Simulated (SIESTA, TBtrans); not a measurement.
# Transport through 3 layers of LiF(001) between ordered CoFe, Fe at both faces (100) leads (relaxed at zero bias, lead layers held), part 2 of 4

Aim: how much does the transmission of 3 layers of LiF(001) between ordered CoFe, Fe at both faces (100) leads (relaxed at zero bias, lead layers held) hang on the level of theory, and what does each level cost? The current runs along the third cell vector; the first and last atoms are layers of the leads.

SIESTA 5.4.2 and TBtrans 5.4.2; PBE, numerical atomic orbitals (DZP), PseudoDojo norm-conserving files converted to PSML; other levels are named step by step (the session's first sound run).

So far. Step 2 (Relaxation with the leads held): The path lists 4 of the run's 5 geometries; the energy of the last one is missing from the table. From the first geometry to the last the energy changes by -0.0704 eV.

## (3) Bulk run of the lead

This step: PBE, numerical atomic orbitals (DZP), PseudoDojo norm-conserving files converted to PSML; periodic bulk run (SIESTA 5.4.2).

System of this step: principal layer of the lead. The cell holds 6 atoms: 3 Co and 3 Fe. Its edges and angles: a = 2.857 Å, b = 2.857 Å, c = 8.571 Å, α = 90.0°, β = 90.0°, γ = 90.0°. The structure's axis is c.

First the electrode alone: a periodic run of one principal layer, saved for the self-energies. Its Fermi level is the reference for all that follows.

Input file ELEC.fdf:

```
SystemLabel ELEC
NumberOfAtoms 6
NumberOfSpecies 4
%block ChemicalSpeciesLabel
  1 27 Co
  2 26 Fe
  3 9 F
  4 3 Li
%endblock ChemicalSpeciesLabel
LatticeConstant 1.0 Ang
%block LatticeVectors
  2.857000 0.000000 0.000000
  0.000000 2.857000 0.000000
  0.000000 0.000000 8.571000
%endblock LatticeVectors
AtomicCoordinatesFormat Ang
%block AtomicCoordinatesAndAtomicSpecies
  0.000000 0.000000 0.714250 1
  1.428500 1.428500 2.142750 2
  0.000000 0.000000 3.571250 1
  1.428500 1.428500 4.999750 2
  0.000000 0.000000 6.428250 1
  1.428500 1.428500 7.856750 2
%endblock AtomicCoordinatesAndAtomicSpecies
%block DM.InitSpin
  1 1.80
  2 2.60
  3 1.80
  4 2.60
  5 1.80
  6 2.60
%endblock DM.InitSpin
XC.Functional GGA
XC.Authors PBE
PAO.BasisSize DZP
PAO.EnergyShift 0.01 Ry
PAO.SplitNorm 0.15
Mesh.Cutoff 300 Ry
ElectronicTemperature 300 K
Spin polarized
MaxSCFIterations 200
SCF.MustConverge true
SCF.DM.Tolerance 0.0001
SCF.H.Tolerance 0.001 eV
SCF.Mixer.Method Pulay
SCF.Mixer.Weight 0.05
SCF.Mixer.History 10
WriteMullikenPop 1
PAO.Polarization.NonPerturbative true
%block kgrid.MonkhorstPack
  10 0 0 0.0
  0 10 0 0.0
  0 0 12 0.0
%endblock kgrid.MonkhorstPack
Diag.ParallelOverK true
TS.HS.Save true
TS.DE.Save true
```

On the command line:

```console
$ OMP_NUM_THREADS=1 mpirun -n 4 siesta ELEC.fdf > periodic.lead.out
```

The log of the run:

```text
[set-up: chosen lines alone; mixer, timer, moment and ruler lines and repeats of a warning are left out throughout]
                           *  WELCOME TO SIESTA  *
reinit: Reading from file ELEC.fdf
reinit: System Label: ELEC
Semicore shell(s) with  8 electrons included in the valence for Co
Semicore shell(s) with  8 electrons included in the valence for Fe
Semicore shell(s) with  2 electrons included in the valence for Li
%block PAO.Basis                 # Define Basis set
# WARNING: This information might be incomplete!
Co                    5                    # Species label, number of l-shells
 n=3   0   1                         # n, l, Nzeta
   2.290
   1.000
 n=4   0   2                         # n, l, Nzeta
   6.393      4.640
   1.000      1.000
 n=3   1   1                         # n, l, Nzeta
   2.537
   1.000
 n=4   1   1                         # n, l, Nzeta
   6.393
   1.000
 n=3   2   2                         # n, l, Nzeta
   3.921      2.439
   1.000      1.000
Fe                    5                    # Species label, number of l-shells
 n=3   0   1                         # n, l, Nzeta
   2.379
   1.000
 n=4   0   2                         # n, l, Nzeta
   6.575      4.796
   1.000      1.000
 n=3   1   1                         # n, l, Nzeta
   2.635
   1.000
 n=4   1   1                         # n, l, Nzeta
   6.575
   1.000
 n=3   2   2                         # n, l, Nzeta
   4.098      2.575
   1.000      1.000
F                     3                    # Species label, number of l-shells
 n=2   0   2                         # n, l, Nzeta
   3.215      2.050
   1.000      1.000
 n=2   1   2                         # n, l, Nzeta
   3.929      2.489
   1.000      1.000
 n=3   2   1                         # n, l, Nzeta
   3.929
   1.000
Li                    3                    # Species label, number of l-shells
 n=1   0   1                         # n, l, Nzeta
   2.447
   1.000
 n=2   0   2                         # n, l, Nzeta
   8.986      6.783
   1.000      1.000
 n=2   1   1                         # n, l, Nzeta
   8.986
   1.000
%endblock PAO.Basis
siesta: System type = bulk
initatomlists: Number of atoms, orbitals, and projectors:      6   114   108
redata: Spin configuration                          = collinear
redata: Mesh Cutoff                                 =   300.0000 Ry
redata: Max. number of SCF Iter                     =      200
Total number of electrons:    99.000000
siesta: k-grid: Number of k-points = 660
Attempting to read DM from file... Failed...
InitMesh: MESH = 30 x 30 x 90 = 81000
InitMesh: Mesh cutoff (required, used) =   300.000   304.736 Ry
[...]
iscf     Eharris(eV)        E_KS(eV)     FreeEng(eV)     dDmax    Ef(eV) dHmax(eV)
   scf:    1   -22648.617837   -22699.162567   -22699.171494  0.624144 -1.592092 15.077845
   scf:    2   -22710.876692   -22705.548266   -22705.557175  0.075113 -1.923840 10.775844
   scf:    3   -22721.283929   -22714.479311   -22714.488351  0.166903 -2.760389  7.239078
   scf:    4   -22720.404790   -22719.046419   -22719.055887  0.176059 -3.902819  0.433648
   scf:    5   -22719.002016   -22719.048084   -22719.057400  0.015869 -3.839229  0.818170
   scf:    6   -22719.214407   -22719.144905   -22719.153387  0.055373 -3.778981  0.276271
   scf:    7   -22719.153222   -22719.151033   -22719.159501  0.002804 -3.784052  0.080450
   scf:    8   -22719.129988   -22719.144880   -22719.153116  0.007463 -3.772074  0.305983
   scf:    9   -22719.145404   -22719.152385   -22719.160588  0.004854 -3.786022  0.110409
   scf:   10   -22719.153694   -22719.153527   -22719.161760  0.001749 -3.782825  0.006376
   scf:   11   -22719.153727   -22719.153617   -22719.161791  0.001178 -3.779878  0.005280
   scf:   12   -22719.153602   -22719.153612   -22719.161794  0.000246 -3.779827  0.004462
   scf:   13   -22719.153617   -22719.153614   -22719.161793  0.000091 -3.779852  0.004692
   scf:   14   -22719.153615   -22719.153615   -22719.161795  0.000041 -3.780135  0.001105
   scf:   15   -22719.153617   -22719.153616   -22719.161795  0.000021 -3.780087  0.000258
SCF Convergence by DM+H criterion
max |DM_out - DM_in|         :     0.0000207988
max |H_out - H_in|      (eV) :     0.0002581926
SCF cycle converged after 15 iterations
[...]
siesta: E_KS(eV) =           -22719.1536
[...]
Max    0.000000    constrained
[...]
siesta: Final energy (eV):
siesta:  Band Struct. =   -3644.181252
siesta:       Kinetic =   10247.347687
siesta:       Hartree =    5730.876863
siesta:         Edftu =       0.000000
siesta:       Eso     =       0.000000
siesta:    Ext. field =       0.000000
siesta:         Exch. =   -3558.206457
siesta:         Corr. =    -183.475103
siesta:     Bulk bias =       0.000000
siesta:   Exch.-corr. =   -3741.681560
siesta:  Ion-electron =  -22177.982012
siesta:       Ion-ion =  -12777.714595
siesta:       Ekinion =       0.000000
siesta: D3 dispersion =       0.000000
siesta:         Total =  -22719.153616
siesta:         Fermi =      -3.780087
[...]
WARNING: BASIS_ENTHALPY and BASIS_HARRIS_ENTHALPY files are deprecated. They will be removed in future releases.
[...]
Mulliken Atomic Populations:
Atom #   charge [q] valence [e]      Sz [e]  Species
     1    -0.008506   17.008506    1.734920  Co
     2     0.008506   15.991494    2.919109  Fe
     3    -0.008506   17.008506    1.734920  Co
     4     0.008506   15.991494    2.919109  Fe
     5    -0.008506   17.008506    1.734920  Co
     6     0.008506   15.991494    2.919109  Fe
-------------------------------------------
 Total     0.000000               13.962087
[...]
Job completed
Job completed
```

The job ended after 56 s (4 MPI ranks of Arm Neoverse V2, shared host; peak memory 0.82 GiB).

Numbers from this step:

| Property | Result |
| --- | --- |
| free energy | -22719.1618 eV |
| Fermi energy | -3.780 eV |
| orbitals | 114 |
| largest coupling past the next principal layer | 0 eV |

Mulliken moment by atom:

| atom | Mulliken moment (μB) |
| --- | --- |
| Co1 | 1.74 |
| Fe2 | 2.92 |
| Co3 | 1.74 |
| Fe4 | 2.92 |
| Co5 | 1.74 |
| Fe6 | 2.92 |

SIESTA lists orbital radii in bohr. The longest on the lead's atoms, 6.58 bohr, is 3.48 Å, so two such orbitals overlap up to 6.96 Å; the nearest atoms of layers two apart are 10.20 Å apart. The projectors of the pseudopotentials let the Hamiltonian reach a little farther than the overlap.

The open system couples each principal layer to its neighbours alone. The stored Hamiltonian has no element past the next layer.

## (4) Self-consistent junction, 0 V, case PBE, DZP, periodic

This step: PBE, numerical atomic orbitals (DZP), PseudoDojo norm-conserving files converted to PSML; periodic run of the junction (SIESTA 5.4.2).

System of this step: 3 layers of LiF(001) between ordered CoFe, Fe at both faces (100) leads as built, then relaxed. The cell holds 23 atoms: 8 Co, 9 Fe, 3 F and 3 Li. Its edges and angles: a = 2.857 Å, b = 2.857 Å, c = 31.456 Å, α = 90.0°, β = 90.0°, γ = 90.0°. Regions: left electrode layer, 6 atoms (3 Co and 3 Fe); scattering region, 11 atoms (2 Co, 3 Fe, 3 F and 3 Li); right electrode layer, 6 atoms (3 Co and 3 Fe). The structure's axis is c.

The junction runs as a periodic cell, and its Hamiltonian is saved for the transmission.

Input file DEV.fdf:

```
SystemLabel DEV
NumberOfAtoms 23
NumberOfSpecies 4
%block ChemicalSpeciesLabel
  1 27 Co
  2 26 Fe
  3 9 F
  4 3 Li
%endblock ChemicalSpeciesLabel
LatticeConstant 1.0 Ang
%block LatticeVectors
  2.857000 0.000000 0.000000
  0.000000 2.857000 0.000000
  0.000000 0.000000 31.456000
%endblock LatticeVectors
AtomicCoordinatesFormat Ang
%block AtomicCoordinatesAndAtomicSpecies
  0.000000 0.000000 0.714250 1
  1.428500 1.428500 2.142750 2
  0.000000 0.000000 3.571250 1
  1.428500 1.428500 4.999750 2
  0.000000 0.000000 6.428250 1
  1.428500 1.428500 7.856750 2
  0.000000 -0.000000 9.295826 1
  1.428500 1.428500 10.638065 2
  1.428500 1.428500 12.979181 3
  0.000000 0.000000 12.946721 4
  0.000000 -0.000000 15.013864 3
  1.428500 1.428500 15.013384 4
  1.428500 1.428500 17.045002 3
  0.000000 -0.000000 17.081336 4
  1.428500 1.428500 19.386003 2
  -0.000000 -0.000000 20.735069 1
  1.428500 1.428500 22.189020 2
  0.000000 0.000000 23.599250 1
  1.428500 1.428500 25.027750 2
  0.000000 0.000000 26.456250 1
  1.428500 1.428500 27.884750 2
  0.000000 0.000000 29.313250 1
  1.428500 1.428500 30.741750 2
%endblock AtomicCoordinatesAndAtomicSpecies
%block DM.InitSpin
  1 1.80
  2 2.60
  3 1.80
  4 2.60
  5 1.80
  6 2.60
  7 1.80
  8 2.60
  15 2.60
  16 1.80
  17 2.60
  18 1.80
  19 2.60
  20 1.80
  21 2.60
  22 1.80
  23 2.60
%endblock DM.InitSpin
XC.Functional GGA
XC.Authors PBE
PAO.BasisSize DZP
PAO.EnergyShift 0.01 Ry
PAO.SplitNorm 0.15
Mesh.Cutoff 300 Ry
ElectronicTemperature 300 K
Spin polarized
MaxSCFIterations 200
SCF.MustConverge true
SCF.DM.Tolerance 0.0001
SCF.H.Tolerance 0.001 eV
SCF.Mixer.Method Pulay
SCF.Mixer.Weight 0.05
SCF.Mixer.History 10
WriteMullikenPop 1
PAO.Polarization.NonPerturbative true
%block kgrid.MonkhorstPack
  10 0 0 0.0
  0 10 0 0.0
  0 0 2 0.0
%endblock kgrid.MonkhorstPack
%block TS.Elecs
  Left
  Right
%endblock TS.Elecs
%block TS.Elec.Left
  HS ELEC.TSHS
  DM-init bulk
  chemical-potential Left
  semi-inf-direction -A3
  electrode-position 1
  bulk true
  Eta 0.0001 eV
  Out-of-core true
  tbt.Out-of-core false
%endblock TS.Elec.Left
%block TS.Elec.Right
  HS ELEC.TSHS
  DM-init bulk
  chemical-potential Right
  semi-inf-direction +A3
  electrode-position end -1
  bulk true
  Eta 0.0001 eV
  Out-of-core true
  tbt.Out-of-core false
%endblock TS.Elec.Right
%block TS.ChemPots
  Left
  Right
%endblock TS.ChemPots
%block TS.ChemPot.Left
  mu V/2
  contour.eq
    begin
      C-Left
      T-Left
    end
%endblock TS.ChemPot.Left
%block TS.Contour.C-Left
  part circle
  from -120.0 eV + V/2 to -10 kT + V/2
  points 40
  method g-legendre
%endblock TS.Contour.C-Left
%block TS.Contour.T-Left
  part tail
  from prev to inf
  points 10
  method g-fermi
%endblock TS.Contour.T-Left
%block TS.ChemPot.Right
  mu -V/2
  contour.eq
    begin
      C-Right
      T-Right
    end
%endblock TS.ChemPot.Right
%block TS.Contour.C-Right
  part circle
  from -120.0 eV - V/2 to -10 kT - V/2
  points 40
  method g-legendre
%endblock TS.Contour.C-Right
%block TS.Contour.T-Right
  part tail
  from prev to inf
  points 10
  method g-fermi
%endblock TS.Contour.T-Right
TS.Elecs.Neglect.Principal true
TS.Contours.Eq.Pole 2.5 eV
%block TS.Contours.nEq
  neq
%endblock TS.Contours.nEq
%block TS.Contour.nEq.neq
  part line
  from -|V|/2 - 5 kT to |V|/2 + 5 kT
  delta 0.02 eV
  method mid-rule
%endblock TS.Contour.nEq.neq
Diag.ParallelOverK true
SaveElectrostaticPotential true
DM.UseSaveDM true
SolutionMethod diagon
TS.HS.Save true
```

On the command line:

```console
$ OMP_NUM_THREADS=1 mpirun -n 4 siesta DEV.fdf > periodic.scf0.out
```

The log of the run:

```text
[set-up: chosen lines alone; mixer, timer, moment and ruler lines and repeats of a warning are left out throughout]
                           *  WELCOME TO SIESTA  *
reinit: Reading from file DEV.fdf
reinit: System Label: DEV
Semicore shell(s) with  8 electrons included in the valence for Co
Semicore shell(s) with  8 electrons included in the valence for Fe
Semicore shell(s) with  2 electrons included in the valence for Li
# WARNING: This information might be incomplete!
siesta: System type = bulk
initatomlists: Number of atoms, orbitals, and projectors:     23   380   369
redata: Spin configuration                          = collinear
redata: Mesh Cutoff                                 =   300.0000 Ry
redata: Max. number of SCF Iter                     =      200
Total number of electrons:   310.000000
siesta: k-grid: Number of k-points = 116
Attempting to read DM from file... Failed...
InitMesh: MESH = 30 x 30 x 360 = 324000
InitMesh: Mesh cutoff (required, used) =   300.000   304.736 Ry
[...]
iscf     Eharris(eV)        E_KS(eV)     FreeEng(eV)     dDmax    Ef(eV) dHmax(eV)
   scf:    1   -65679.972426   -66305.626031   -66305.652693  0.635697 -1.900228134.271938
   scf:    2     9152.335853   -42609.252491   -42609.290498  1.108979 -3.287018**********
   scf:    3   -57753.373006   -65890.503815   -65890.570925  1.072161 -2.712506249.777248
   scf:    4   -66489.779968   -66457.341222   -66457.373698  0.361907 -2.750380 88.022374
   scf:    5   -66210.571324   -66425.247787   -66425.281334  0.257611 -2.861285116.239576
   scf:    6   -66596.564056   -66571.548719   -66571.576463  0.232907 -3.082508 22.545324
   scf:    7   -66592.971550   -66587.608972   -66587.639444  0.125431 -3.553309 16.105953
   scf:    8   -66592.279012   -66592.578600   -66592.609426  0.091186 -3.751371 12.552514
   scf:    9   -66602.009164   -66599.773832   -66599.806402  0.112597 -4.477417  7.094271
   scf:   10   -66597.634731   -66599.453456   -66599.487324  0.044878 -4.459569 10.476371
   scf:   11   -66601.411795   -66600.954045   -66600.987628  0.037546 -4.512745  3.963485
   scf:   12   -66601.181966   -66601.143950   -66601.177065  0.016219 -4.432310  2.526528
   scf:   13   -66601.238374   -66601.224242   -66601.257065  0.011333 -4.432700  0.457022
   scf:   14   -66601.254036   -66601.239982   -66601.272557  0.002488 -4.428789  0.364166
   scf:   15   -66601.301868   -66601.270973   -66601.302998  0.004953 -4.423980  0.436907
   scf:   16   -66601.469907   -66601.366599   -66601.396990  0.023319 -4.387641  0.231551
   scf:   17   -66601.407295   -66601.386394   -66601.416321  0.010208 -4.372077  0.103843
   scf:   18   -66601.391534   -66601.389085   -66601.418940  0.001836 -4.369906  0.215038
   scf:   19   -66601.397108   -66601.393121   -66601.422858  0.002349 -4.366094  0.110497
   scf:   20   -66601.403006   -66601.398021   -66601.427532  0.003833 -4.360908  0.142356
   scf:   21   -66601.401245   -66601.399624   -66601.428989  0.002230 -4.357394  0.125416
   scf:   22   -66601.401523   -66601.400608   -66601.429833  0.001550 -4.353581  0.095609
   scf:   23   -66601.401248   -66601.400938   -66601.430104  0.000509 -4.351777  0.064003
   scf:   24   -66601.401431   -66601.401192   -66601.430301  0.000441 -4.349616  0.033124
   scf:   25   -66601.401682   -66601.401435   -66601.430490  0.000712 -4.348308  0.031958
   scf:   26   -66601.401787   -66601.401613   -66601.430613  0.000676 -4.347338  0.025544
   scf:   27   -66601.401904   -66601.401759   -66601.430702  0.000729 -4.346265  0.016751
   scf:   28   -66601.401792   -66601.401776   -66601.430726  0.000311 -4.346518  0.019892
   scf:   29   -66601.401784   -66601.401780   -66601.430736  0.000231 -4.346770  0.013642
   scf:   30   -66601.401802   -66601.401791   -66601.430748  0.000310 -4.346823  0.005727
   scf:   31   -66601.401803   -66601.401797   -66601.430752  0.000069 -4.346714  0.004867
   scf:   32   -66601.401831   -66601.401814   -66601.430761  0.000242 -4.346509  0.005390
   scf:   33   -66601.401833   -66601.401824   -66601.430765  0.000089 -4.346449  0.002823
   scf:   34   -66601.401838   -66601.401831   -66601.430767  0.000054 -4.346367  0.003338
   scf:   35   -66601.401930   -66601.401879   -66601.430777  0.000306 -4.345824  0.004355
   scf:   36   -66601.401892   -66601.401885   -66601.430778  0.000062 -4.345734  0.002132
   scf:   37   -66601.401887   -66601.401886   -66601.430778  0.000019 -4.345743  0.001465
   scf:   38   -66601.401887   -66601.401887   -66601.430778  0.000014 -4.345743  0.001025
   scf:   39   -66601.401888   -66601.401887   -66601.430778  0.000017 -4.345727  0.001327
   scf:   40   -66601.401891   -66601.401889   -66601.430778  0.000025 -4.345683  0.000690
SCF Convergence by DM+H criterion
max |DM_out - DM_in|         :     0.0000252821
max |H_out - H_in|      (eV) :     0.0006899073
SCF cycle converged after 40 iterations
[...]
siesta: E_KS(eV) =           -66601.4019
[...]
Max    0.159660    constrained
[...]
siesta: Final energy (eV):
siesta:  Band Struct. =  -11129.942426
siesta:       Kinetic =   30666.562937
siesta:       Hartree =   64628.947613
siesta:         Edftu =       0.000000
siesta:       Eso     =       0.000000
siesta:    Ext. field =       0.000000
siesta:         Exch. =  -10509.287136
siesta:         Corr. =    -547.316604
siesta:     Bulk bias =       0.000000
siesta:   Exch.-corr. =  -11056.603740
siesta:  Ion-electron = -161411.286200
siesta:       Ion-ion =   10570.977502
siesta:       Ekinion =       0.000000
siesta: D3 dispersion =       0.000000
siesta:         Total =  -66601.401889
siesta:         Fermi =      -4.345683
siesta: Atomic forces (eV/Ang):
siesta:      1    0.000000    0.000000   -0.006374
siesta:      2   -0.000000    0.000000   -0.022262
siesta:      3    0.000000    0.000000    0.043897
siesta:      4   -0.000000    0.000000   -0.054538
siesta:      5    0.000000   -0.000000    0.058871
siesta:      6   -0.000000    0.000000   -0.145533
siesta:      7    0.000000    0.000000   -0.146829
siesta:      8   -0.000000    0.000000    0.071169
siesta:      9   -0.000000   -0.000000   -0.015151
siesta:     10    0.000000    0.000000   -0.049642
siesta:     11    0.000000    0.000000   -0.006186
siesta:     12   -0.000000   -0.000000    0.001074
siesta:     13   -0.000000   -0.000000    0.012453
siesta:     14    0.000000   -0.000000    0.041093
siesta:     15    0.000000    0.000000    0.074132
siesta:     16    0.000000    0.000000    0.159660
siesta:     17   -0.000000   -0.000000   -0.084164
siesta:     18    0.000000    0.000000    0.017795
siesta:     19   -0.000000   -0.000000    0.039620
siesta:     20    0.000000   -0.000000   -0.023130
siesta:     21   -0.000000   -0.000000    0.011852
siesta:     22    0.000000   -0.000000   -0.007393
siesta:     23   -0.000000    0.000000    0.018754
siesta: ----------------------------------------
siesta:    Tot    0.000000    0.000000   -0.010832
[...]
WARNING: BASIS_ENTHALPY and BASIS_HARRIS_ENTHALPY files are deprecated. They will be removed in future releases.
[...]
Mulliken Atomic Populations:
Atom #   charge [q] valence [e]      Sz [e]  Species
     1    -0.007947   17.007947    1.736123  Co
     2     0.007814   15.992186    2.918352  Fe
     3    -0.009683   17.009683    1.732352  Co
     4     0.010277   15.989723    2.924592  Fe
     5    -0.008733   17.008733    1.727474  Co
     6     0.023689   15.976311    2.909654  Fe
     7    -0.181782   17.181782    1.713296  Co
     8     0.313620   15.686380    3.094577  Fe
     9    -0.335800    7.335800    0.021334  F
    10     0.157295    2.842705   -0.027146  Li
    11    -0.388843    7.388843    0.000758  F
    12     0.444375    2.555625    0.008664  Li
    13    -0.336210    7.336210    0.021574  F
    14     0.154900    2.845100   -0.027093  Li
    15     0.315014   15.684986    3.098238  Fe
    16    -0.179857   17.179857    1.712148  Co
    17     0.023243   15.976757    2.908985  Fe
    18    -0.010994   17.010994    1.727802  Co
    19     0.011184   15.988816    2.923435  Fe
    20    -0.009670   17.009670    1.733267  Co
    21     0.008101   15.991899    2.917960  Fe
    22    -0.007644   17.007644    1.735948  Co
    23     0.007651   15.992349    2.923451  Fe
-------------------------------------------
 Total     0.000000               40.435743
[...]
Job completed
Job completed
```

It took 8 min on 4 MPI ranks; peak memory 1.2 GiB.

This step gave:

| Quantity | Value |
| --- | --- |
| free energy | -66601.4308 eV |
| Fermi energy | -4.346 eV |
| orbitals | 380 |

Mulliken moment by atom:

| atom | Mulliken moment (μB) |
| --- | --- |
| Co1 | 1.74 |
| Fe2 | 2.92 |
| Co3 | 1.73 |
| Fe4 | 2.92 |
| Co5 | 1.73 |
| Fe6 | 2.91 |
| Co7 | 1.71 |
| Fe8 | 3.09 |
| F9 | 0.02 |
| Li10 | -0.03 |
| F11 | 0.00 |
| Li12 | 0.01 |
| F13 | 0.02 |
| Li14 | -0.03 |
| Fe15 | 3.10 |
| Co16 | 1.71 |
| Fe17 | 2.91 |
| Co18 | 1.73 |
| Fe19 | 2.92 |
| Co20 | 1.73 |
| Fe21 | 2.92 |
| Co22 | 1.74 |
| Fe23 | 2.92 |

This run is periodic; the leads' self-energies come in only at the next step.

[end of part 2 of 4]

[Logs are printed without paths, hosts, clocks, repeated set-up lines and the standing remarks that a program may print on its own settings, such as how far it seeks lower states.]

[Hosts, paths, dates, database ids (printed as entryN), source tags and the programs' standing remarks are cut or masked in the printed files.]

[The hand estimate by Mott's formula is printed only where it lies within 25 % of the full integral.]
